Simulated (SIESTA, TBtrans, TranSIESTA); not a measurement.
# 7 atomic layers of Ge(001), Ge-terminated, between Pd(100) leads (relaxed at zero bias, lead layers held): electron transport

Aim: how much does the transmission of 7 atomic layers of Ge(001), Ge-terminated, between Pd(100) leads (relaxed at zero bias, lead layers held) hang on the level of theory, and what does each level cost? The current runs along the third cell vector; the first and last atoms are layers of the leads.

Method: PBE, numerical atomic orbitals (DZP), PseudoDojo norm-conserving files converted to PSML; other levels are named step by step, in the first sound run; inputs show where later runs differ, in SIESTA 5.4.2, TranSIESTA 5.4.2 and TBtrans 5.4.2.

Report form: the programs' logs are mostly left out.

In doubt: a PseudoDojo file used here is known to give poor structures and forces, which bears on pressures, cells, forces and phonons.

### 1. The starting structure

The cell holds 33 atoms: 26 Pd and 7 Ge. Its edges and angles: a = 3.940 Å, b = 3.940 Å, c = 36.138 Å, α = 90.0°, β = 90.0°, γ = 90.0°. Regions: left electrode layer, 8 atoms (8 Pd); scattering region, 17 atoms (10 Pd and 7 Ge); right electrode layer, 8 atoms (8 Pd). The structure's axis is c.

### 2. Relaxation with the leads held

The cell was put together by a script, and a conductance hangs on how the channel binds, so the channel relaxes first, in a cell of fixed length. The input lists the atoms that are held; the electrode layers are among them, since they must match the electrode run.

RELAX.fdf reads:

```
SystemLabel RELAX
NumberOfAtoms 33
NumberOfSpecies 2
%block ChemicalSpeciesLabel
  1 46 Pd
  2 32 Ge
%endblock ChemicalSpeciesLabel
LatticeConstant 1.0 Ang
%block LatticeVectors
  3.940000 0.000000 0.000000
  0.000000 3.940000 0.000000
  0.000000 0.000000 36.138240
%endblock LatticeVectors
AtomicCoordinatesFormat Ang
%block AtomicCoordinatesAndAtomicSpecies
  0.000000 0.000000 0.985000 1
  1.970000 1.970000 0.985000 1
  1.970000 0.000000 2.955000 1
  0.000000 1.970000 2.955000 1
  0.000000 0.000000 4.925000 1
  1.970000 1.970000 4.925000 1
  1.970000 0.000000 6.895000 1
  0.000000 1.970000 6.895000 1
  0.000000 0.000000 8.865000 1
  1.970000 1.970000 8.865000 1
  1.970000 0.000000 10.835000 1
  0.000000 1.970000 10.835000 1
  0.000000 0.000000 12.637221 2
  1.970000 0.000000 14.119521 2
  1.970000 1.970000 15.601820 2
  0.000000 1.970000 17.084120 2
  0.000000 0.000000 18.566420 2
  1.970000 0.000000 20.048719 2
  1.970000 1.970000 21.531019 2
  1.970000 0.000000 23.333240 1
  0.000000 1.970000 23.333240 1
  0.000000 0.000000 25.303240 1
  1.970000 1.970000 25.303240 1
  1.970000 0.000000 27.273240 1
  0.000000 1.970000 27.273240 1
  0.000000 0.000000 29.243240 1
  1.970000 1.970000 29.243240 1
  1.970000 0.000000 31.213240 1
  0.000000 1.970000 31.213240 1
  0.000000 0.000000 33.183240 1
  1.970000 1.970000 33.183240 1
  1.970000 0.000000 35.153240 1
  0.000000 1.970000 35.153240 1
%endblock AtomicCoordinatesAndAtomicSpecies
XC.Functional GGA
XC.Authors PBE
PAO.BasisSize DZP
PAO.EnergyShift 0.01 Ry
PAO.SplitNorm 0.15
Mesh.Cutoff 250 Ry
ElectronicTemperature 800 K
Spin non-polarized
MaxSCFIterations 70
SCF.MustConverge true
SCF.DM.Tolerance 0.001
SCF.H.Tolerance 0.01 eV
SCF.Mixer.Method Pulay
SCF.Mixer.Weight 0.05
SCF.Mixer.History 10
WriteMullikenPop 1
%block kgrid.MonkhorstPack
  5 0 0 0.0
  0 5 0 0.0
  0 0 1 0.0
%endblock kgrid.MonkhorstPack
Diag.ParallelOverK true
MD.TypeOfRun Broyden
MD.Steps 16
MD.MaxForceTol 0.08 eV/Ang
MD.MaxDispl 0.15 Ang
Geometry.Must.Converge false
WriteForces true
WriteMDXmol true
%block Geometry.Constraints
  atom [1 -- 8]
  atom [26 -- 33]
%endblock Geometry.Constraints
```

Started as:

```bash
$ OMP_NUM_THREADS=1 mpirun -n 4 siesta RELAX.fdf > relax.out
```

Run time: 13 min. Hardware: 4 MPI ranks of Arm Neoverse V1, shared host; peak memory 1.4 GiB.

Relaxation path:

```csv
step,energy less that of the first step (eV)
1,0.0000
2,-0.1989
3,-0.4913
4,-0.4922
5,-0.5106
6,-0.5124
```

The atoms that moved most (Å):

```csv
atom,dx,dy,dz,length
Ge19,0.000,0.000,0.196,0.196
Ge13,0.000,0.000,-0.194,0.194
Pd12,0.000,0.000,0.068,0.068
Pd21,0.000,0.000,-0.067,0.067
Ge14,0.000,0.000,-0.020,0.020
Ge18,0.000,0.000,0.019,0.019
Ge17,0.000,0.000,0.016,0.016
Pd9,0.000,0.000,0.016,0.016
```

Final coordinates:

```xyz
33
Lattice="3.9400 0.0000 0.0000 0.0000 3.9400 0.0000 0.0000 0.0000 36.1382" Properties=species:S:1:pos:R:3 pbc="T T T"
Pd    0.0000    0.0000    0.9850
Pd    1.9700    1.9700    0.9850
Pd    1.9700    0.0000    2.9550
Pd    0.0000    1.9700    2.9550
Pd    0.0000    0.0000    4.9250
Pd    1.9700    1.9700    4.9250
Pd    1.9700    0.0000    6.8950
Pd    0.0000    1.9700    6.8950
Pd    0.0000    0.0000    8.8807
Pd    1.9700    1.9700    8.8599
Pd    1.9700    0.0000   10.8283
Pd    0.0000    1.9700   10.9034
Ge    0.0000    0.0000   12.4431
Ge    1.9700    0.0000   14.0998
Ge    1.9700    1.9700   15.5862
Ge    0.0000    1.9700   17.0844
Ge    0.0000    0.0000   18.5825
Ge    1.9700    0.0000   20.0682
Ge    1.9700    1.9700   21.7267
Pd    1.9700    0.0000   23.3417
Pd    0.0000    1.9700   23.2658
Pd    0.0000    0.0000   25.3123
Pd    1.9700    1.9700   25.2889
Pd    1.9700    0.0000   27.2652
Pd    0.0000    1.9700   27.2803
Pd    0.0000    0.0000   29.2432
Pd    1.9700    1.9700   29.2432
Pd    1.9700    0.0000   31.2132
Pd    0.0000    1.9700   31.2132
Pd    0.0000    0.0000   33.1832
Pd    1.9700    1.9700   33.1832
Pd    1.9700    0.0000   35.1532
Pd    0.0000    1.9700   35.1532
```

Numbers from this step:

| Quantity | Value |
| --- | --- |
| free energy | -112838.9505 eV |
| Fermi energy | -5.039 eV |
| orbitals | 620 |
| largest force component on a free atom | 0.06137 eV/Å |
| geometry steps | 7 |

The path lists 6 of the run's 7 geometries; the energy of the last one is missing from the table. From the first geometry to the last the energy changes by -0.523 eV.

### 3. One principal layer of the lead

This step: PBE, numerical atomic orbitals (DZP), PseudoDojo norm-conserving files converted to PSML; periodic bulk run (SIESTA 5.4.2).

System of this step: principal layer of the lead. Symmetry: Fm-3m, No. 225, cubic system. Conventional cell: a = 3.940 Å, b = 3.940 Å, c = 3.940 Å, α = 90.00°, β = 90.00°, γ = 90.00°. Pd has 12 Pd at 2.79 Å nearest.

First the electrode alone: a periodic run of one principal layer, saved for the self-energies. Its Fermi level is the reference for all that follows.

ELEC.fdf reads:

```
SystemLabel ELEC
NumberOfAtoms 8
NumberOfSpecies 2
%block ChemicalSpeciesLabel
  1 46 Pd
  2 32 Ge
%endblock ChemicalSpeciesLabel
LatticeConstant 1.0 Ang
%block LatticeVectors
  3.940000 0.000000 0.000000
  0.000000 3.940000 0.000000
  0.000000 0.000000 7.880000
%endblock LatticeVectors
AtomicCoordinatesFormat Ang
%block AtomicCoordinatesAndAtomicSpecies
  0.000000 0.000000 0.985000 1
  1.970000 1.970000 0.985000 1
  1.970000 0.000000 2.955000 1
  0.000000 1.970000 2.955000 1
  0.000000 0.000000 4.925000 1
  1.970000 1.970000 4.925000 1
  1.970000 0.000000 6.895000 1
  0.000000 1.970000 6.895000 1
%endblock AtomicCoordinatesAndAtomicSpecies
XC.Functional GGA
XC.Authors PBE
PAO.BasisSize DZP
PAO.EnergyShift 0.01 Ry
PAO.SplitNorm 0.15
Mesh.Cutoff 300 Ry
ElectronicTemperature 300 K
Spin non-polarized
MaxSCFIterations 200
SCF.MustConverge true
SCF.DM.Tolerance 0.0001
SCF.H.Tolerance 0.001 eV
SCF.Mixer.Method Pulay
SCF.Mixer.Weight 0.05
SCF.Mixer.History 10
WriteMullikenPop 1
%block kgrid.MonkhorstPack
  8 0 0 0.0
  0 8 0 0.0
  0 0 12 0.0
%endblock kgrid.MonkhorstPack
Diag.ParallelOverK true
TS.HS.Save true
TS.DE.Save true
```

Started as:

```bash
$ OMP_NUM_THREADS=1 mpirun -n 4 siesta ELEC.fdf > dzp.lead.out
```

Wall time 32 s (4 MPI ranks); peak memory 0.84 GiB.

This step gave:

```
free energy                                    : -29486.8948 eV
Fermi energy                                   : -5.536 eV
orbitals                                       : 152
largest coupling past the next principal layer : 0 eV
```

SIESTA lists orbital radii in bohr. The longest on the lead's atoms, 7.50 bohr, is 3.97 Å, so two such orbitals overlap up to 7.94 Å; the nearest atoms of layers two apart are 10.05 Å apart. The projectors of the pseudopotentials let the Hamiltonian reach a little farther than the overlap.

A principal layer may touch only the next one. The stored Hamiltonian has no element past the next layer.

### 4. Self-consistent junction, 0 V

This step: PBE, numerical atomic orbitals (DZP), PseudoDojo norm-conserving files converted to PSML; open system by non-equilibrium Green functions (TranSIESTA 5.4.2).

System of this step: 7 atomic layers of Ge(001), Ge-terminated, between Pd(100) leads as built, then relaxed. The cell holds 33 atoms: 26 Pd and 7 Ge. Its edges and angles: a = 3.940 Å, b = 3.940 Å, c = 36.138 Å, α = 90.0°, β = 90.0°, γ = 90.0°. Regions: left electrode layer, 8 atoms (8 Pd); scattering region, 17 atoms (10 Pd and 7 Ge); right electrode layer, 8 atoms (8 Pd). The structure's axis is c.

Now the junction itself. A periodic cycle gives a start, then the density is found from Green functions with open boundaries, summed on a complex contour that starts below the deepest valence shell.

DEV.fdf reads:

```
SystemLabel DEV
NumberOfAtoms 33
NumberOfSpecies 2
%block ChemicalSpeciesLabel
  1 46 Pd
  2 32 Ge
%endblock ChemicalSpeciesLabel
LatticeConstant 1.0 Ang
%block LatticeVectors
  3.940000 0.000000 0.000000
  0.000000 3.940000 0.000000
  0.000000 0.000000 36.138240
%endblock LatticeVectors
AtomicCoordinatesFormat Ang
%block AtomicCoordinatesAndAtomicSpecies
  0.000000 0.000000 0.985000 1
  1.970000 1.970000 0.985000 1
  1.970000 0.000000 2.955000 1
  0.000000 1.970000 2.955000 1
  0.000000 0.000000 4.925000 1
  1.970000 1.970000 4.925000 1
  1.970000 0.000000 6.895000 1
  0.000000 1.970000 6.895000 1
  0.000000 0.000000 8.880660 1
  1.970000 1.970000 8.859904 1
  1.970000 -0.000000 10.828284 1
  -0.000000 1.970000 10.903371 1
  -0.000000 0.000000 12.443125 2
  1.970000 -0.000000 14.099846 2
  1.970000 1.970000 15.586239 2
  -0.000000 1.970000 17.084422 2
  0.000000 -0.000000 18.582523 2
  1.970000 0.000000 20.068203 2
  1.970000 1.970000 21.726655 2
  1.970000 -0.000000 23.341700 1
  -0.000000 1.970000 23.265806 1
  0.000000 -0.000000 25.312328 1
  1.970000 1.970000 25.288902 1
  1.970000 0.000000 27.265245 1
  -0.000000 1.970000 27.280284 1
  0.000000 0.000000 29.243240 1
  1.970000 1.970000 29.243240 1
  1.970000 0.000000 31.213240 1
  0.000000 1.970000 31.213240 1
  0.000000 0.000000 33.183240 1
  1.970000 1.970000 33.183240 1
  1.970000 0.000000 35.153240 1
  0.000000 1.970000 35.153240 1
%endblock AtomicCoordinatesAndAtomicSpecies
XC.Functional GGA
XC.Authors PBE
PAO.BasisSize DZP
PAO.EnergyShift 0.01 Ry
PAO.SplitNorm 0.15
Mesh.Cutoff 300 Ry
ElectronicTemperature 300 K
Spin non-polarized
MaxSCFIterations 200
SCF.MustConverge true
SCF.DM.Tolerance 0.002
SCF.H.Tolerance 0.03 eV
TS.SCF.DM.Tolerance 0.0001
TS.SCF.H.Tolerance 2.205e-04 Ry
SCF.Mixer.Method Pulay
SCF.Mixer.Weight 0.05
SCF.Mixer.History 10
WriteMullikenPop 1
%block kgrid.MonkhorstPack
  8 0 0 0.0
  0 8 0 0.0
  0 0 2 0.0
%endblock kgrid.MonkhorstPack
%block TS.Elecs
  Left
  Right
%endblock TS.Elecs
%block TS.Elec.Left
  HS ELEC.TSHS
  DM-init bulk
  chemical-potential Left
  semi-inf-direction -A3
  electrode-position 1
  bulk true
  Eta 0.0001 eV
  Out-of-core true
  tbt.Out-of-core false
%endblock TS.Elec.Left
%block TS.Elec.Right
  HS ELEC.TSHS
  DM-init bulk
  chemical-potential Right
  semi-inf-direction +A3
  electrode-position end -1
  bulk true
  Eta 0.0001 eV
  Out-of-core true
  tbt.Out-of-core false
%endblock TS.Elec.Right
%block TS.ChemPots
  Left
  Right
%endblock TS.ChemPots
%block TS.ChemPot.Left
  mu V/2
  contour.eq
    begin
      C-Left
      T-Left
    end
%endblock TS.ChemPot.Left
%block TS.Contour.C-Left
  part circle
  from -110.0 eV + V/2 to -10 kT + V/2
  points 40
  method g-legendre
%endblock TS.Contour.C-Left
%block TS.Contour.T-Left
  part tail
  from prev to inf
  points 10
  method g-fermi
%endblock TS.Contour.T-Left
%block TS.ChemPot.Right
  mu -V/2
  contour.eq
    begin
      C-Right
      T-Right
    end
%endblock TS.ChemPot.Right
%block TS.Contour.C-Right
  part circle
  from -110.0 eV - V/2 to -10 kT - V/2
  points 40
  method g-legendre
%endblock TS.Contour.C-Right
%block TS.Contour.T-Right
  part tail
  from prev to inf
  points 10
  method g-fermi
%endblock TS.Contour.T-Right
TS.Elecs.Neglect.Principal true
TS.Contours.Eq.Pole 2.5 eV
%block TS.Contours.nEq
  neq
%endblock TS.Contours.nEq
%block TS.Contour.nEq.neq
  part line
  from -|V|/2 - 5 kT to |V|/2 + 5 kT
  delta 0.02 eV
  method mid-rule
%endblock TS.Contour.nEq.neq
Diag.ParallelOverK true
SaveElectrostaticPotential true
DM.UseSaveDM true
SolutionMethod transiesta
TS.Voltage 0 eV
TS.SCF.dQ.Converge false
TS.Contours.nEq.Eta 0.005 eV
```

Started as:

```bash
$ OMP_NUM_THREADS=1 mpirun -n 4 siesta DEV.fdf > dzp.scf0.out
```

It took 20 min on 4 MPI ranks; peak memory 1.6 GiB.

The run finished; it serves as a test, and its numbers are not taken as the result.

The cycle met its tolerances with 279 electrons missing, so this case is not a sound solution and its transmission is not used. The charge balance is the check that shows it.

### 5. The junction at zero bias, case periodic cell

This step: PBE, numerical atomic orbitals (DZP), PseudoDojo norm-conserving files converted to PSML; periodic run of the junction (SIESTA 5.4.2).

Changed here: periodic cell. A periodic run needs no contour and no self-energies in its cycle; at zero bias it agrees with the open one where the leads screen well.

Changes to DEV.fdf since step 4:

```diff
@@ -59,6 +59,4 @@
 SCF.MustConverge true
-SCF.DM.Tolerance 0.002
-SCF.H.Tolerance 0.03 eV
-TS.SCF.DM.Tolerance 0.0001
-TS.SCF.H.Tolerance 2.205e-04 Ry
+SCF.DM.Tolerance 0.0001
+SCF.H.Tolerance 0.001 eV
 SCF.Mixer.Method Pulay
@@ -156,5 +154,3 @@
 DM.UseSaveDM true
-SolutionMethod transiesta
-TS.Voltage 0 eV
-TS.SCF.dQ.Converge false
-TS.Contours.nEq.Eta 0.005 eV
+SolutionMethod diagon
+TS.HS.Save true
```

Started as:

```bash
$ OMP_NUM_THREADS=1 mpirun -n 4 siesta DEV.fdf > periodic.scf0.out
```

It took 12 min on 4 MPI ranks; peak memory 1.6 GiB.

Counted from each run's Fermi level, the end layer's on-site energies lie 0.011 eV from those of the bulk electrode, a small step on average.

### 6. Transmission at zero bias

This step: PBE, numerical atomic orbitals (DZP), PseudoDojo norm-conserving files converted to PSML; Hamiltonian of the periodic cell between leads' self-energies (TBtrans 5.4.2).

With the Hamiltonian fixed, the transmission follows on an energy grid along the real axis; no further self-consistency is needed.

TBT.fdf reads:

```
TS.Voltage 0 eV
TBT.HS DEV.TSHS
%block TBT.k
  14 0 0 0.0
  0 14 0 0.0
  0 0 1 0.0
%endblock TBT.k
%block TBT.Contour.line
  from -0.62 eV to 0.62 eV
  delta 0.04 eV
  method mid-rule
%endblock TBT.Contour.line
TBT.T.Bulk true
TBT.DOS.Gf true
TBT.T.Eig 0
TBT.Elecs.Eta 0.0001 eV
%include DEV.fdf
```

Started as:

```bash
$ OMP_NUM_THREADS=1 mpirun -n 4 tbtrans TBT.fdf > periodic.tbt0.out
```

The job ended after 5.4 min (4 MPI ranks; peak memory 0.24 GiB).

Numbers from this step:

| Item | Value |
| --- | --- |
| transmission at the Fermi level | 0.3279 |
| open channels of the lead | 3.163 |
| conductance | 0.3244 G₀ |
| conductance per area | 1.62e14 S/m² |

One spin. Transmission against energy, zero at the Fermi level:

```csv
energy (eV),transmission
-0.600,0.484
-0.560,0.507
-0.480,0.479
-0.440,0.484
-0.360,0.477
-0.320,0.479
-0.240,0.440
-0.200,0.420
-0.160,0.420
-0.080,0.350
-0.040,0.342
0.000,0.328
0.040,0.299
0.080,0.292
0.160,0.279
0.200,0.245
0.240,0.239
0.320,0.224
0.360,0.229
0.440,0.247
0.480,0.243
0.560,0.238
0.600,0.262
```

At the mean Fermi level; k in fractions of b1, b2. Transmission by k, the first 40 of 100 rows:

```csv
k1,k2,weight,t
-0.4286,0,0.0102,0.8289
-0.3571,0,0.0102,0.8067
-0.2857,0,0.0102,0.4123
-0.2143,0,0.0102,0.1416
-0.1429,0,0.0102,0.5317
-0.07143,0,0.0102,0.6832
0,0,0.005102,0.7499
0.5,0,0.005102,0.9585
-0.4286,0.07143,0.0102,0.9565
-0.3571,0.07143,0.0102,0.7979
-0.2857,0.07143,0.0102,0.5262
-0.2143,0.07143,0.0102,0.6121
-0.1429,0.07143,0.0102,0.1605
-0.07143,0.07143,0.0102,1.06
0,0.07143,0.0102,0.6931
0.07143,0.07143,0.0102,1.06
0.1429,0.07143,0.0102,0.1605
0.2143,0.07143,0.0102,0.6121
0.2857,0.07143,0.0102,0.5262
0.3571,0.07143,0.0102,0.7979
0.4286,0.07143,0.0102,0.9565
0.5,0.07143,0.0102,1.018
-0.4286,0.1429,0.0102,0.323
-0.3571,0.1429,0.0102,0.08198
-0.2857,0.1429,0.0102,0.2885
-0.2143,0.1429,0.0102,0.3358
-0.1429,0.1429,0.0102,0.9058
-0.07143,0.1429,0.0102,0.2253
0,0.1429,0.0102,0.5369
0.07143,0.1429,0.0102,0.2253
0.1429,0.1429,0.0102,0.9058
0.2143,0.1429,0.0102,0.3358
0.2857,0.1429,0.0102,0.2885
0.3571,0.1429,0.0102,0.08198
0.4286,0.1429,0.0102,0.323
0.5,0.1429,0.0102,0.2648
-0.4286,0.2143,0.0102,5.29e-4
-0.3571,0.2143,0.0102,0.05395
-0.2857,0.2143,0.0102,0.1039
-0.2143,0.2143,0.0102,0.1458
```

Mulliken DOS an atom, one spin over height of the atomic layer and energy from the Fermi level.

Ten even steps from '_' (0.0 states/eV) to '@' (9.9 states/eV), each cell a mean:
```
%%______________________
==______________________
==______________________
--______________________
--______________________
--______________________
--______________________
--______________________
==______________________
**____________________..
%%____________________..
##____________________..
==__________________....
++__________________..::
@@__________________....
==__________________....
::__________________....
::__________________....
::__________________....
::__________________..__
::__________________..__
::__________________..__
```
Columns: height of the atomic layer (Å) from 8.87 to 27.3 (not evenly spaced); rows upwards: energy from the Fermi level (eV) from -0.6 to 0.6.

One spin. Table of open channels of the lead by energy, zero at the Fermi level:

```csv
energy (eV),open channels of the lead
-0.600,4.65
-0.560,4.42
-0.520,4.45
-0.480,4.57
-0.440,4.55
-0.400,4.77
-0.360,4.65
-0.320,4.73
-0.280,4.79
-0.240,4.61
-0.200,4.65
-0.160,4.95
-0.120,4.61
-0.080,4.26
-0.040,3.65
0.000,3.16
0.040,2.69
0.080,2.27
0.120,1.98
0.160,1.98
0.200,1.68
0.240,1.47
0.280,1.19
0.320,1.19
0.360,1.19
0.400,1.23
0.440,1.31
0.480,1.31
0.520,1.31
0.560,1.29
0.600,1.29
```

One spin; device region. Table of density of states, device by energy, zero at the Fermi level; read off at these points:

```csv
energy (eV),"density of states, device (states/eV)"
-0.600,12.1
-0.560,11.7
-0.480,12.5
-0.440,13.4
-0.360,12.7
-0.320,13.9
-0.240,19.0
-0.200,31.6
-0.160,23.0
-0.080,17.5
-0.040,19.0
0.000,22.4
0.040,21.7
0.080,18.4
0.160,11.2
0.200,11.1
0.240,9.09
0.320,8.12
0.360,8.19
0.440,9.33
0.480,9.97
0.560,12.1
0.600,20.1
```

The conductance is 0.324 G0. The layers next to the electrodes carry up to 21 times the density of states of their neighbours, as a mean over the energy window, which a clean join to the bulk electrodes would not give, so these densities of states aren't the junction's own. In two junctions of this kind that were run again with their own Hamiltonian in the electrode layers, the excess vanished and the conductance moved by 4 and 5 % (one of them with a smaller broadening too); single k-points can move more. By hand: With G0 = 2e²/h = 77.48 µS, G = 0.324 × 77.48 µS = 25.1 µS, a resistance of 39.8 kΩ a cell. Per area that is a resistance of 0.00618 Ω µm², or 5.55 fΩ m² once the contact resistance of the lead's 3.189 channels (thermal mean) is taken off.

### 7. The junction at zero bias, case basis SZP, periodic cell

This step: PBE, numerical atomic orbitals (SZP), PseudoDojo norm-conserving files converted to PSML; periodic run of the junction (SIESTA 5.4.2).

Changed here: basis SZP, periodic cell. A smaller basis is cheaper as a rule and a larger one more complete; the conductance shows what that is worth. The electrode was run again at this level first.

Changes to DEV.fdf since step 5:

```diff
@@ -51,3 +51,3 @@
 XC.Authors PBE
-PAO.BasisSize DZP
+PAO.BasisSize SZP
 PAO.EnergyShift 0.01 Ry
```

Started as:

```bash
$ OMP_NUM_THREADS=1 mpirun -n 4 siesta DEV.fdf > szp.scf0.out
```

The job ended after 4.9 min (4 MPI ranks; peak memory 1.3 GiB).

Counted from each run's Fermi level, the end layer's on-site energies lie 0.018 eV from those of the bulk electrode, a small step on average. The largest force on an atom between the electrode layers is 0.32 eV/Å.

(Part 1 of 2 ends here.)

[Logs are printed without paths, hosts, clocks, repeated set-up lines and the standing remarks that a program may print on its own settings, such as how far it seeks lower states.]

[Hosts, paths, dates, database ids (printed as entryN), source tags and the programs' standing remarks are cut or masked in the printed files.]
